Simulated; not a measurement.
# Simulated STM of V monolayer on Ta(100), started antiferromagnetic, part 2 of 3

Wanted: filled- and empty-state images of V monolayer on Ta(100), started antiferromagnetic.

Plane-wave DFT, PBE, built-in PAW (the session's first sound run).

So far, work function, upper face (eV): step 2 (relaxation) 3.58.

## (3) Band densities for the images

This step: plane-wave DFT, PBE, built-in PAW; Tersoff-Hamann images.

In the Tersoff-Hamann model the current follows the density of the states between the Fermi level and the bias, at the tip's place. That density is a faint tail, so the mesh is dense, empty bands are added and converged tightly, and narrow windows give the spectrum.

The input, input.yaml:

```yaml
crystal:
  lattice:
    - [4.6810468915, 0.0, 0.0]
    - [0.0, 4.6810468915, 0.0]
    - [0.0, 0.0, 25.1757]
  atoms:
    - { symbol: Ta, position: [0.0, 0.5, 0.3376271563] }
    - { symbol: Ta, position: [0.5, 0.0, 0.3376271563] }
    - { symbol: Ta, position: [0.0, 0.0, 0.4033651497] }
    - { symbol: Ta, position: [0.5, 0.5, 0.4033651497] }
    - { symbol: Ta, position: [0.0, 0.5, 0.4677027449] }
    - { symbol: Ta, position: [0.5, 0.0, 0.4677027449] }
    - { symbol: Ta, position: [0.0, 0.0, 0.5355146357] }
    - { symbol: Ta, position: [0.5, 0.5, 0.5355146359] }
    - { symbol: Ta, position: [0.0, 0.5, 0.6019876254] }
    - { symbol: Ta, position: [0.5, 0.0, 0.6019876254] }
    - { symbol: V, position: [0.0, 0.0, 0.6543592849], spin: 3.0 }
    - { symbol: V, position: [0.5, 0.5, 0.6543592838], spin: -3.0 }
magnetization:
  spin_polarized: true
kpoints:
  mp_grid: { grid: [14, 14, 1] }
hamiltonian:
  xc: pbe
scf:
  occupations: { method: fermi_dirac, width: 0.05 }
  convergence: { dr2_threshold: 1.0e-09 }
  n_extra_bands: 25
efield:
  axis: 3
  dipole_correction: true
  ramp_position: 0.97
  ramp_width: 0.06
output:
  band_densities:
    - { e_range: [-0.3, 0] }
    - { e_range: [-1.0, 0] }
    - { e_range: [-2.0, 0] }
    - { e_range: [0, 0.3] }
    - { e_range: [0, 1.0] }
    - { e_range: [0, 2.0] }
    - { e_range: [-2.0, -1.8] }
    - { e_range: [-1.8, -1.6] }
    - { e_range: [-1.6, -1.4] }
    - { e_range: [-1.4, -1.2] }
    - { e_range: [-1.2, -1.0] }
    - { e_range: [-1.0, -0.8] }
    - { e_range: [-0.8, -0.6] }
    - { e_range: [-0.6, -0.4] }
    - { e_range: [-0.4, -0.2] }
    - { e_range: [-0.2, 0.0] }
    - { e_range: [0.0, 0.2] }
    - { e_range: [0.2, 0.4] }
    - { e_range: [0.4, 0.6] }
    - { e_range: [0.6, 0.8] }
    - { e_range: [0.8, 1.0] }
    - { e_range: [1.0, 1.2] }
    - { e_range: [1.2, 1.4] }
    - { e_range: [1.4, 1.6] }
    - { e_range: [1.6, 1.8] }
    - { e_range: [1.8, 2.0] }
  band_residual_tolerance: 0.0001
  dos: { projected: true, e_range: [-5, 4] }
  write_potential: true
  write_density: true
  volumetric_format: npy
```

Run with:

```bash
$ dft run input.yaml --threads 4 --pin off --max-ram 6144MiB --backend cpu --events-out ev --progress --plain --runs-dir out
```

Numbers of over 12 decimals in the logs are rounded to 6 here.

The log of the run:

```text
[...]
Crystal: 12 atoms, lattice volume = 551.655 Å³
Basis set: ecut = 420 eV, 10757 PW (Γ)
Bands: 103, of which v1, the nominal top of the filled ones, is band 78 counted from 1 (77 counted from 0)
Symmetry: 8 space group operations
k-points: 36 of 196
[...]
Starting moments: Σ|m| = 6 μB on 2 of 12 sites
[...]
SCF iter   1: F=—  HF=-105152.074403 eV  |F-HF|=—  |Δ(HF+E_count)|=         —  Δρ=4.10e-2 (↑4.10e-2 ↓4.09e-2)  dr2=1.42e2  dr2_m=5.71e0  M=-0.001 μB ∫|m|=2.270 μB  β_m=0.30  ethr=3.10e-3  p=-0.000 e·Å  D=-8.19e-8 V/Å  ΔV_dip=0.00 eV  dr2_dipole=1.18e1  V_vac-E_F(+/−)=7.50/7.50 eV  ⟨swp⟩=9.6  Hψ=37009  notcnv=0  defer=156
[...]
SCF iter  19: F=-105140.239323 eV  HF=-105140.239323 eV  |F-HF|=1.02e-10  |Δ(HF+E_count)|=  1.31e-10  Δρ=2.22e-8 (↑2.14e-8 ↓2.22e-8)  dr2=4.24e-11  dr2_m=3.90e-13  M=0.000 μB ∫|m|=3.555 μB  ethr=1.00e-12  p=0.054 e·Å  D=1.75e-2 V/Å  ΔV_dip=-0.44 eV  dr2_dipole=1.38e-11  V_vac-E_F(+/−)=3.56/4.00 eV  ⟨swp⟩=1.5  Hψ=15914  notcnv=0
SCF 1 converged in 19 iterations: F = -105140.239323 eV  dr2 = 4.24e-11
[...]
SCF converged after 19 iterations
an eigenvalue changed by more than its tolerance at an iteration that met the thresholds in force, so the SCF went on 1 time: the last check found none over its tolerance
Magnetization: 0.0000 μB (78.0000 up, 78.0000 down)
Absolute magnetization: 3.5659 μB (∫|ρ↑−ρ↓|, with the PAW one-centre terms)
[...]
Per-site moments (μB) at R_I (Å): [(4.102621474256682e-8, 1.182449), (4.102621459036711e-8, 1.182449), (-0.019806, 1.174113), (0.019806, 1.174113), (-1.0504072755791868e-8, 1.174113), (-1.0504072634232976e-8, 1.174113), (-0.120954, 1.186873), (0.120954, 1.186873), (-3.858436755564525e-8, 1.108119), (-3.858436759454969e-8, 1.108119), (1.214238, 1.108119), (-1.214237, 1.108119)]
Free energy (F): -105140.239323 eV
[...]
Internal energy: -105140.133000 eV  (E = F + TS)
E sigma→0 (E₀):  -105140.186161 eV
Entropy (-TS):   -0.106323 eV (-8.860 meV/atom)
Fermi energy:    4.768815 eV
Dipole field:    D = 0.017547 V/Å  (p = 0.053493 e·Å, saw-weighted, corrected)
Work function:   Φ+ = 3.5617 eV   Φ− = 4.0035 eV
[...]
--- Band table (eV; the first three rows and the last of 72) ---
  k-point 0 ↑: bands = [... 74 lower, 4.8974, 4.8974, 5.0447, 5.2645, 5.2645, 5.3563, 5.3563, 5.5070, ... 21 higher]
  k-point 1 ↑: bands = [... 74 lower, 4.8581, 4.8785, 4.9800, 5.2181, 5.2365, 5.3243, 5.3263, 5.4834, ... 21 higher]
  k-point 2 ↑: bands = [... 74 lower, 4.6886, 4.7342, 4.9780, 5.0281, 5.0749, 5.2825, 5.3083, 5.4149, ... 21 higher]
  k-point 35 ↓: bands = [... 74 lower, 4.2448, 4.2635, 4.9369, 4.9633, 5.0793, 5.0947, 5.0947, 5.3875, ... 21 higher]
--- Band densities, each state counted as filled ---
  window                                       electrons  max residual (eV)  cut levels
  e_range: [-0.3, 0]                 1.714286 + 1.714286             1.4e-6           0
  e_range: [-1, 0]                   8.571429 + 8.571429             1.4e-6           0
  e_range: [-2, 0]                 17.086735 + 17.086735             2.0e-6           0
  e_range: [0, 0.3]                  2.173469 + 2.173469             6.6e-6           0
  e_range: [0, 1]                    8.158163 + 8.158163             3.9e-5           0
  e_range: [0, 2]                  13.096939 + 13.096939             3.9e-5           0
  e_range: [-2, -1.8]                0.959184 + 0.959184             2.0e-6           0
  e_range: [-1.8, -1.6]              1.561224 + 1.561224             8.1e-7           0
  e_range: [-1.6, -1.4]              2.107143 + 2.107143             1.1e-6           0
  e_range: [-1.4, -1.2]              2.301020 + 2.301020             1.1e-6           0
  e_range: [-1.2, -1]                1.586735 + 1.586735             9.6e-7           0
  e_range: [-1, -0.8]                2.091837 + 2.091837             8.7e-7           0
  e_range: [-0.8, -0.6]              2.183673 + 2.183673             8.6e-7           0
  e_range: [-0.6, -0.4]              1.459184 + 1.459184             1.0e-6           0
  e_range: [-0.4, -0.2]              1.688776 + 1.688776             8.0e-7           0
  e_range: [-0.2, 0]                 1.147959 + 1.147959             1.4e-6           0
  e_range: [0, 0.2]                  1.321429 + 1.321429             6.6e-6           0
  e_range: [0.2, 0.4]                1.795918 + 1.795918             7.7e-6           0
  e_range: [0.4, 0.6]                1.612245 + 1.612245             3.1e-5           0
  e_range: [0.6, 0.8]                1.984694 + 1.984694             3.9e-5           0
  e_range: [0.8, 1]                  1.443878 + 1.443878             3.3e-5           0
  e_range: [1, 1.2]                  1.244898 + 1.244898             2.4e-5           0
  e_range: [1.2, 1.4]                0.892857 + 0.892857             2.2e-5           0
  e_range: [1.4, 1.6]                1.066327 + 1.066327             3.0e-5           0
  e_range: [1.6, 1.8]                0.596939 + 0.596939             2.5e-5           0
  e_range: [1.8, 2]                  1.137755 + 1.137755             2.8e-5           0
```

Run time: 2.9 min. Hardware: 4 threads of Intel Xeon Platinum 8488C (Sapphire Rapids), shared host; peak memory 4.4 GiB; 11 min of CPU time.

Numbers from this step:

```yaml
energy_at_zero_smearing: -105140.1862 eV
work_function_upper_face: 3.562 eV
work_function_lower_face: 4.003 eV
dipole_along_the_normal: 0.05349 e·Å
decay_constant_at_minus_0p3_v: 0.9401 Å⁻¹
decay_constant_at_minus_1_v: 1.011 Å⁻¹
decay_constant_at_minus_2_v: 1.035 Å⁻¹
decay_constant_at_plus_0p3_v: 0.9138 Å⁻¹
decay_constant_at_plus_1_v: 0.8846 Å⁻¹
decay_constant_at_plus_2_v: 0.8537 Å⁻¹
step_between_the_vacuum_levels: -0.4417 eV
```

Tip height over the top atom over a1 and a2. Constant current at the density 4.122e-03 e/Å^3, sample bias +1 V.

Values in Å, 16 rows by 16 columns:
```
2.60 2.59 2.57 2.54 2.50 2.45 2.39 2.35 2.33 2.35 2.39 2.45 2.50 2.54 2.57 2.59
2.58 2.57 2.56 2.54 2.50 2.46 2.42 2.39 2.38 2.39 2.42 2.46 2.50 2.54 2.56 2.57
2.54 2.54 2.54 2.52 2.51 2.48 2.46 2.45 2.44 2.45 2.46 2.48 2.51 2.52 2.54 2.54
2.50 2.50 2.50 2.51 2.51 2.51 2.50 2.50 2.50 2.50 2.50 2.51 2.51 2.51 2.50 2.50
2.44 2.45 2.46 2.48 2.51 2.52 2.54 2.54 2.54 2.54 2.54 2.52 2.51 2.48 2.46 2.45
2.38 2.39 2.42 2.46 2.50 2.54 2.56 2.57 2.58 2.57 2.56 2.54 2.50 2.46 2.42 2.39
2.33 2.35 2.39 2.45 2.50 2.54 2.57 2.59 2.60 2.59 2.57 2.54 2.50 2.45 2.39 2.35
2.31 2.33 2.38 2.44 2.50 2.54 2.58 2.60 2.60 2.60 2.58 2.54 2.50 2.44 2.38 2.33
2.33 2.35 2.39 2.45 2.50 2.54 2.57 2.59 2.60 2.59 2.57 2.54 2.50 2.45 2.39 2.35
2.38 2.39 2.42 2.46 2.50 2.54 2.56 2.57 2.58 2.57 2.56 2.54 2.50 2.46 2.42 2.39
2.44 2.45 2.46 2.48 2.51 2.52 2.54 2.54 2.54 2.54 2.54 2.52 2.51 2.48 2.46 2.45
2.50 2.50 2.50 2.51 2.51 2.51 2.50 2.50 2.50 2.50 2.50 2.51 2.51 2.51 2.50 2.50
2.54 2.54 2.54 2.52 2.51 2.48 2.46 2.45 2.44 2.45 2.46 2.48 2.51 2.52 2.54 2.54
2.58 2.57 2.56 2.54 2.50 2.46 2.42 2.39 2.38 2.39 2.42 2.46 2.50 2.54 2.56 2.57
2.60 2.59 2.57 2.54 2.50 2.45 2.39 2.35 2.33 2.35 2.39 2.45 2.50 2.54 2.57 2.59
2.60 2.60 2.58 2.54 2.50 2.44 2.38 2.33 2.31 2.33 2.38 2.44 2.50 2.54 2.58 2.60
```
Columns: a1 from 0 to 0.938; rows upwards: a2 from 0 to 0.938.

Tip height over the top atom over a1 and a2. Constant current at the density 9.125e-03 e/Å^3, sample bias +2 V.

Ten even steps from '_' (2.12 Å) to '@' (2.71 Å):
```
@@@@%%##**==::..__..::==**##%%@@
@@%%%%##**==--::::::--==**##%%%%
######****++==========++****####
********************************
======++****##########****++====
::::--==**##%%%%@@%%%%##**==--::
__..::==**##%%@@@@@@%%##**==::..
____::==**##@@@@@@@@@@##**==::__
__..::==**##%%@@@@@@%%##**==::..
::::--==**##%%%%@@%%%%##**==--::
======++****##########****++====
********************************
######****++==========++****####
@@%%%%##**==--::::::--==**##%%%%
@@@@%%##**==::..__..::==**##%%@@
@@@@@@##**==::______::==**##@@@@
```
Columns: a1 from 0 to 0.938; rows upwards: a2 from 0 to 0.938.

Tip height over the top atom over a1 and a2. Constant current at the density 5.930e-04 e/Å^3, sample bias -0.3 V, tip polarisation 0.4 along the up spin.

Ten even steps from '0' (2.464 Å) to '9' (2.540 Å):
```
9988654434456889
9887654333456788
8876543333345678
7665432222234566
6554322111223455
4443221000122344
4433210000012334
4333210000012333
4433210000012334
4443221000122344
6554322111223455
7665432222234566
8876543333345678
9887654333456788
9988654434456889
9998764444467899
```
Columns: a1 from 0 to 0.938; rows upwards: a2 from 0 to 0.938.

Tip height over the top atom over a1 and a2. Constant current at the density 1.001e-04 e/Å^3, sample bias -2 V.

Ten even steps from '_' (3.974 Å) to '@' (4.028 Å):
```
____..::==**%%@@@@@@%%**==::..__
....::--==**##%%%%%%##**==--::..
::::----==++**********++==----::
================================
******++==----::::::----==++****
%%%%##**==--::......::--==**##%%
@@@@%%**==::..______..::==**%%@@
@@@@%%**==::..______..::==**%%@@
@@@@%%**==::..______..::==**%%@@
%%%%##**==--::......::--==**##%%
******++==----::::::----==++****
================================
::::----==++**********++==----::
....::--==**##%%%%%%##**==--::..
____..::==**%%@@@@@@%%**==::..__
____..::==**%%@@@@@@%%**==::..__
```
Columns: a1 from 0 to 0.938; rows upwards: a2 from 0 to 0.938.

Density over a1 and a2. Constant height 4 Å over the top atom, sample bias -0.3 V.

Ten even steps from '0' (3.86 × 1e-5 e/Å³) to '9' (4.03 × 1e-5 e/Å³):
```
0002467898764200
0012456777654210
2223455666554322
4444444444444444
6655432222234556
7765421000124567
9876420000024678
9976420000024679
9876420000024678
7765421000124567
6655432222234556
4444444444444444
2223455666554322
0012456777654210
0002467898764200
0002467999764200
```
Columns: a1 from 0 to 0.938; rows upwards: a2 from 0 to 0.938.

Local density of states 4 A over the top atom against energy, zero at the Fermi level; values in e/(Å³ eV):

```csv
energy (eV),mean over the cell,over the first top atom,over the second top atom,over V (atom 11),over Ta (atom 9)
-1.90,8.3e-6,7.7e-6,7.7e-6,7.7e-6,8.6e-6
-1.70,5.5e-6,4.1e-6,4.1e-6,4.1e-6,6.7e-6
-1.50,6.8e-6,5.0e-6,5.0e-6,5.0e-6,8.8e-6
-1.30,1.5e-5,1.0e-5,1.0e-5,1.0e-5,2.0e-5
-1.10,1.2e-5,9.6e-6,9.6e-6,9.6e-6,1.6e-5
-0.90,2.7e-5,2.4e-5,2.4e-5,2.4e-5,3.0e-5
-0.70,5.6e-5,5.3e-5,5.3e-5,5.3e-5,6.0e-5
-0.50,7.7e-5,7.4e-5,7.4e-5,7.4e-5,8.2e-5
-0.30,1.4e-4,1.4e-4,1.4e-4,1.4e-4,1.5e-4
-0.10,1.5e-4,1.5e-4,1.5e-4,1.5e-4,1.5e-4
0.10,2.7e-4,2.6e-4,2.6e-4,2.6e-4,2.8e-4
0.30,3.3e-4,3.3e-4,3.3e-4,3.3e-4,3.3e-4
0.50,1.5e-4,1.6e-4,1.6e-4,1.6e-4,1.5e-4
0.70,5.0e-4,5.4e-4,5.4e-4,5.4e-4,4.7e-4
0.90,3.3e-4,3.7e-4,3.7e-4,3.7e-4,3.0e-4
1.10,4.5e-4,5.3e-4,5.3e-4,5.3e-4,3.8e-4
1.30,3.0e-4,3.6e-4,3.6e-4,3.6e-4,2.5e-4
1.50,8.9e-4,0.00106,0.00106,0.00106,7.5e-4
1.70,3.5e-4,4.3e-4,4.3e-4,4.3e-4,2.7e-4
1.90,2.4e-4,3.2e-4,3.2e-4,3.2e-4,1.7e-4
```

Spin polarisation of the vacuum states at 4 A against energy, zero at the Fermi level:

```csv
energy (eV),mean over the cell,over the first top atom,over the second top atom,over V (atom 11),over Ta (atom 9)
-1.90,-1.1e-7,-0.159,0.159,-0.159,-2.6e-7
-1.70,-1.2e-7,0.0180,-0.0180,0.0180,-1.7e-7
-1.50,2.4e-9,0.158,-0.158,0.158,-5.6e-8
-1.30,-4.9e-9,0.139,-0.139,0.139,-1.1e-7
-1.10,2.5e-8,0.172,-0.172,0.172,-5.9e-8
-0.90,1.1e-7,0.271,-0.271,0.271,6.4e-8
-0.70,1.2e-7,0.164,-0.164,0.164,7.2e-8
-0.50,2.5e-8,-0.119,0.119,-0.119,-1.1e-8
-0.30,3.0e-8,-0.0735,0.0735,-0.0735,1.5e-9
-0.10,2.3e-7,0.0566,-0.0566,0.0566,2.0e-7
0.10,1.6e-9,0.165,-0.165,0.165,3.4e-8
0.30,4.8e-8,0.232,-0.232,0.232,4.9e-8
0.50,9.5e-8,0.312,-0.312,0.312,-2.6e-7
0.70,-7.8e-8,0.266,-0.266,0.266,-3.4e-7
0.90,-1.8e-7,0.494,-0.494,0.494,3.3e-7
1.10,-4.9e-8,0.528,-0.528,0.528,5.8e-7
1.30,4.2e-7,0.161,-0.161,0.161,7.7e-7
1.50,-1.5e-8,-0.667,0.667,-0.667,9.5e-8
1.70,-6.7e-7,-0.403,0.403,-0.403,-8.6e-7
1.90,7.5e-7,-0.466,0.466,-0.466,7.1e-7
```

States from 0 to 0.3 eV. Planar mean of the window's density against height over the top atom:

```csv
height over the top atom (Å),planar mean of the window's density (e/Å³)
1.50,0.00750
1.75,0.00506
2.00,0.00335
2.25,0.00219
2.50,0.00142
2.75,9.2e-4
3.00,5.9e-4
3.25,3.8e-4
3.50,2.4e-4
3.75,1.6e-4
4.00,9.9e-5
4.25,6.2e-5
4.50,3.9e-5
4.75,2.5e-5
5.00,1.5e-5
5.25,9.5e-6
5.50,5.9e-6
5.75,3.7e-6
6.00,2.3e-6
6.25,1.4e-6
6.50,8.6e-7
6.75,5.3e-7
7.00,3.3e-7
```

Projected DOS per atom over height of the atomic layer and energy from the Fermi level. Layers: Ta2 Ta2 Ta2 Ta2 Ta2 V2 from below.

Ten even steps from '_' (0.06 states/eV) to '@' (3.26 states/eV), each cell a mean:
```
::..::::--++
--::::::--++
++::....::::
..______..==
--..__....==
==....::..@@
@@::::::..##
++::::::::##
--::::::::==
==--====--++
==--++====##
======--++**
++++==++====
--::....::..
__....::====
::--::::--..
----::::::__
::::::::..__
__........__
..::::::..__
____..______
____________
```
Columns: height of the atomic layer (Å) from 8.5 to 16.5 (not evenly spaced); rows upwards: energy from the Fermi level (eV) from -4.97 to 2.87.

Site moment by atom:

```csv
atom,site moment (μB)
Ta1,0.00
Ta2,0.00
Ta3,-0.02
Ta4,0.02
Ta5,0.00
Ta6,0.00
Ta7,-0.12
Ta8,0.12
Ta9,0.00
Ta10,0.00
V11,1.21
V12,-1.21
```

Spin density in the ca plane at fractional y = 0.000, with atoms of Ta and V within 0.2 Å of it.

Values in units of 1e-1 e/Å³, 7 rows by 16 columns, each cell a mean:
```
 0.0  0.0  0.0  0.0  0.0 -0.2 -0.2  0.2  4.9  2.0  0.1  0.0  0.0  0.0  0.0  0.0
 0.0  0.0  0.0  0.0  0.0 -0.1 -0.2  0.0  0.8  0.3  0.0  0.0  0.0  0.0  0.0  0.0
 0.0  0.0  0.0  0.0  0.0  0.0  0.0 -0.1  0.1  0.0  0.0  0.0  0.0  0.0  0.0  0.0
 0.0  0.0  0.0  0.0  0.0  0.0  0.0  0.0  0.0  0.0  0.0  0.0  0.0  0.0  0.0  0.0
 0.0  0.0  0.0  0.0  0.0  0.0 -0.1 -0.1  0.2  0.1  0.0  0.0  0.0  0.0  0.0  0.0
 0.0  0.0  0.0  0.0  0.0 -0.2 -0.2  0.1  1.4  0.6  0.0  0.0  0.0  0.0  0.0  0.0
 0.0  0.0  0.0  0.0  0.0 -0.2 -0.1  0.3  6.9  2.7  0.1  0.0  0.0  0.0  0.0  0.0
```
Columns run along c (16.0 Å, from fractional 0.31 to 0.95 of the cell), rows up along a (4.7 Å). Atoms in or near the plane, at fractional coordinates: Ta at (0.34, 0.50), Ta at (0.40, 0.00), Ta at (0.47, 0.50), Ta at (0.54, 0.00), Ta at (0.60, 0.50), V at (0.65, 0.00).

Band density in the ca plane at fractional y = 0.000, with atoms of Ta and V within 0.2 Å of it.

Ten steps, logarithmic in the rise over the least value, from '0' (0.00 Å⁻³) to '9' (0.27 Å⁻³), each cell a mean:
```
11123544322333455532236997421100000000000000
12233444433334555532235665321100000000000000
23333333333344444433234443321000000000000000
44544322344444433444344433221000000000000000
55555322345554333345454332211000000000000000
55466421244443332234453222211000000000000000
55565322245543333245454322211000000000000000
55554322345544333345454332211000000000000000
33444333334444444443334433221000000000000000
22333434433344455432234554321100000000000000
11223544433334556532235786421100000000000000
11112444312333344421237998521100000000000000
```
Columns run along c (16.0 Å, from fractional 0.31 to 0.95 of the cell), rows up along a (4.7 Å). Atoms in or near the plane, at fractional coordinates: Ta at (0.34, 0.50), Ta at (0.40, 0.00), Ta at (0.47, 0.50), Ta at (0.54, 0.00), Ta at (0.60, 0.50), V at (0.65, 0.00).

(Continued in part 3 of 3.)

[Logs are printed without paths, hosts, clocks, repeated set-up lines and the standing remarks that a program may print on its own settings, such as how far it seeks lower states.]

[Hosts, paths, dates, database ids (printed as entryN), source tags and the programs' standing remarks are cut or masked in the printed files.]
